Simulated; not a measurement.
# Simulated STM of Fe monolayer on Ta(100), started ferromagnetic, part 2 of 2

What would an STM show on Fe monolayer on Ta(100), started ferromagnetic at several biases?

Plane-wave DFT, PBE, built-in PAW (the session's first sound run).

So far, work function, upper face (eV): step 2 (relaxing the slab) 4.22.

### 3. Images and spectra (continued)

Band density in the ca plane at fractional y = 0.000, with atoms of Ta and Fe within 0.2 Å of it.

Values in units of 1e-1 Å⁻³, 7 rows by 16 columns, each cell a mean:
```
0.1 0.2 0.5 0.3 0.3 0.5 0.5 0.1 2.4 1.1 0.1 0.0 0.0 0.0 0.0 0.0
0.1 0.3 0.2 0.3 0.3 0.4 0.3 0.2 0.2 0.2 0.0 0.0 0.0 0.0 0.0 0.0
0.5 0.5 0.2 0.3 0.5 0.3 0.2 0.4 0.3 0.1 0.0 0.0 0.0 0.0 0.0 0.0
0.6 0.6 0.2 0.3 0.4 0.2 0.2 0.4 0.3 0.1 0.0 0.0 0.0 0.0 0.0 0.0
0.4 0.4 0.2 0.3 0.5 0.3 0.3 0.3 0.2 0.1 0.0 0.0 0.0 0.0 0.0 0.0
0.1 0.2 0.3 0.3 0.3 0.5 0.4 0.2 0.4 0.3 0.0 0.0 0.0 0.0 0.0 0.0
0.1 0.1 0.5 0.3 0.2 0.4 0.5 0.1 4.0 1.5 0.1 0.0 0.0 0.0 0.0 0.0
```
Columns run along c (16.0 Å, from fractional 0.31 to 0.95 of the cell), rows up along a (4.7 Å). Atoms in or near the plane, at fractional coordinates: Ta at (0.34, 0.50), Ta at (0.41, 0.00), Ta at (0.47, 0.50), Ta at (0.54, 0.00), Ta at (0.61, 0.50), Fe at (0.65, 0.00).

By hand: a state at energy E under a flat barrier decays with κ = 0.512 √(barrier in eV) Å⁻¹. For the window at +0.1 V the mean barrier is 4.21 − (+0.05) = 4.16 eV, so κ = 1.05 Å⁻¹ for states at the zone centre; the fit gives 1.15 Å⁻¹. It is larger, as for states with momentum along the surface, which decay faster.

Over the biases and setpoints the corrugation runs from 0.011 to 0.23 Å.

### 4. A changed input

A run with a changed input: it repeats the earlier run that gave the images with kpoints.mp_grid.grid from [14, 14, 1] to [3, 3, 1]; its output block differs too.

The input, input.yaml:

```yaml
crystal:
  lattice:
    - [4.6810468915, 0.0, 0.0]
    - [0.0, 4.6810468915, 0.0]
    - [0.0, 0.0, 25.0530352941]
  atoms:
    - { symbol: Ta, position: [0.0, 0.5, 0.3392802469] }
    - { symbol: Ta, position: [0.5, 0.0, 0.3392802469] }
    - { symbol: Ta, position: [0.0, 0.0, 0.4053401067] }
    - { symbol: Ta, position: [0.5, 0.5, 0.4053401067] }
    - { symbol: Ta, position: [0.0, 0.5, 0.4701189635] }
    - { symbol: Ta, position: [0.5, 0.0, 0.4701189635] }
    - { symbol: Ta, position: [0.0, 0.0, 0.5374168395] }
    - { symbol: Ta, position: [0.5, 0.5, 0.5374168395] }
    - { symbol: Ta, position: [0.0, 0.5, 0.6054706686] }
    - { symbol: Ta, position: [0.5, 0.0, 0.6054706686] }
    - { symbol: Fe, position: [0.0, 0.0, 0.6518866853], spin: 3.0 }
    - { symbol: Fe, position: [0.5, 0.5, 0.6518866853], spin: 3.0 }
magnetization:
  spin_polarized: true
kpoints:
  mp_grid: { grid: [3, 3, 1] }
hamiltonian:
  xc: pbe
scf:
  occupations: { method: fermi_dirac, width: 0.05 }
  convergence: { dr2_threshold: 1.0e-09 }
  n_extra_bands: 25
efield:
  axis: 3
  dipole_correction: true
  ramp_position: 0.97
  ramp_width: 0.06
output:
  band_densities: [{ e_range: [-0.5, 0] }, { e_range: [0, 0.5] }]
  write_potential: true
  write_density: true
  volumetric_format: npy
```

Launch:

```
$ dft run input.yaml --threads 4 --pin off --max-ram 6144MiB --backend cpu --events-out ev --progress --plain --runs-dir out
```

Wall time 18 s (4 threads of Intel Xeon Platinum 8259CL at 2.50GHz (Skylake/Cascade Lake), shared host); peak memory 1.6 GiB.

| quantity | this run | earlier run | difference |
| --- | --- | --- | --- |
| work function, upper face (eV) | 4.226 | 4.214 | 0.012 |
| work function, lower face (eV) | 3.978 | 3.998 | -0.020 |
| dipole along the normal (e·Å) | -0.03008 | -0.02615 | -0.0039 |
| total moment (μB) | 5.259 | 3.924 | 1.3 |
| decay constant at -0.5 V (Å⁻¹) | 1.137 | 1.121 | 0.016 |
| corrugation at -0.5 V, setpoint from 3 Å (Å) | 0.1399 | 0.08624 | 0.054 |
| corrugation at -0.5 V, setpoint from 3 Å, polarised tip (Å) | 0.1639 | 0.1475 | 0.016 |
| decay constant at +0.5 V (Å⁻¹) | 1.046 | 1.078 | -0.032 |
| corrugation at +0.5 V, setpoint from 3 Å (Å) | 0.1423 | 0.1662 | -0.024 |

What moves beyond 0.01 in its unit (for the dipole 0.5 % and 5e-5 e·Å, for corrugations under 0.1 Å a tenth of their size): total moment (+1.34 μB), dipole along the normal (-0.00393 e·Å), corrugation at -0.5 V, setpoint from 3 Å (+0.0537 Å), decay constant at +0.5 V (-0.0319 Å⁻¹) and corrugation at +0.5 V, setpoint from 3 Å (-0.024 Å), among others.

The change shows in the results, which are not taken further.

### 5. Varying the input

An input spoilt on purpose, to show how the run answers: it repeats the earlier run that gave the images with scf.occupations from method: fermi_dirac, width: 0.05 removed, and scf.max_iter set to 75; its output block differs too.

input.yaml: that of step 4 with these lines changed.

```diff
@@ -21,3 +21,3 @@
 kpoints:
-  mp_grid: { grid: [3, 3, 1] }
+  mp_grid: { grid: [14, 14, 1] }
 hamiltonian:
@@ -25,5 +25,5 @@
 scf:
-  occupations: { method: fermi_dirac, width: 0.05 }
   convergence: { dr2_threshold: 1.0e-09 }
   n_extra_bands: 25
+  max_iter: 75
 efield:
```

It took 0.03 s on 4 threads; peak memory 0.028 GiB.

The program refused the input before any cycle.

The program's message: “Error: YAML parse error: `scf.occupations.method` is required: fixed only where the cell keeps a band gap throughout the run, explicit beside scf.occupations.values (under evaluate: without them), els …”

The fault put into the input: no occupation method.

### 6. What came out

```
work function                                                         : 4.21 eV
filled states, sample bias -0.1 V, setpoint the mean density at 3 Å   : corrugation 0.079 Å, highest over Fe
filled states, sample bias -0.1 V, setpoint the mean density at 4.5 Å : corrugation 0.011 Å, highest over Fe
filled states, sample bias -0.5 V, setpoint the mean density at 3 Å   : corrugation 0.086 Å, highest over Fe
filled states, sample bias -0.5 V, setpoint the mean density at 4.5 Å : corrugation 0.015 Å, highest over Fe
filled states, sample bias -1 V, setpoint the mean density at 3 Å     : corrugation 0.099 Å, highest over Fe
filled states, sample bias -1 V, setpoint the mean density at 4.5 Å   : corrugation 0.017 Å, highest over Fe
empty states, sample bias +0.1 V, setpoint the mean density at 3 Å    : corrugation 0.16 Å, highest over Fe
empty states, sample bias +0.1 V, setpoint the mean density at 4.5 Å  : corrugation 0.043 Å, highest over Fe
empty states, sample bias +0.5 V, setpoint the mean density at 3 Å    : corrugation 0.17 Å, highest over Fe
empty states, sample bias +0.5 V, setpoint the mean density at 4.5 Å  : corrugation 0.043 Å, highest over Fe
empty states, sample bias +1 V, setpoint the mean density at 3 Å      : corrugation 0.23 Å, highest over Fe
empty states, sample bias +1 V, setpoint the mean density at 4.5 Å    : corrugation 0.065 Å, highest over Fe
```

The bright spots lie over Fe in the filled states and over Fe in the empty states, with corrugations from 0.011 to 0.23 Å. Between 3 and 5 Å the density falls as exp(−2κz) with κ from 1.04 to 1.15 Å⁻¹, so the current drops by a factor of 8.0 to 10 per ångström. A spin-polarised tip changes the corrugation; over all biases run the largest change is from 0.086 to 0.15 Å. Windows of 0.1 eV or less hold few states of the mesh, so their images are sensitive to sampling. The Tersoff-Hamann model takes an s-wave tip and leaves out forces between tip and sample. The in-plane cell was held at the value typed in, not relaxed. The magnetic order is the one reached from the typed start; other orders were not compared. Spin-orbit coupling is left out, which matters for the bands of elements this heavy.

[Logs are printed without paths, hosts, clocks, repeated set-up lines and the standing remarks that a program may print on its own settings, such as how far it seeks lower states.]

[Hosts, paths, dates, database ids (printed as entryN), source tags and the programs' standing remarks are cut or masked in the printed files.]
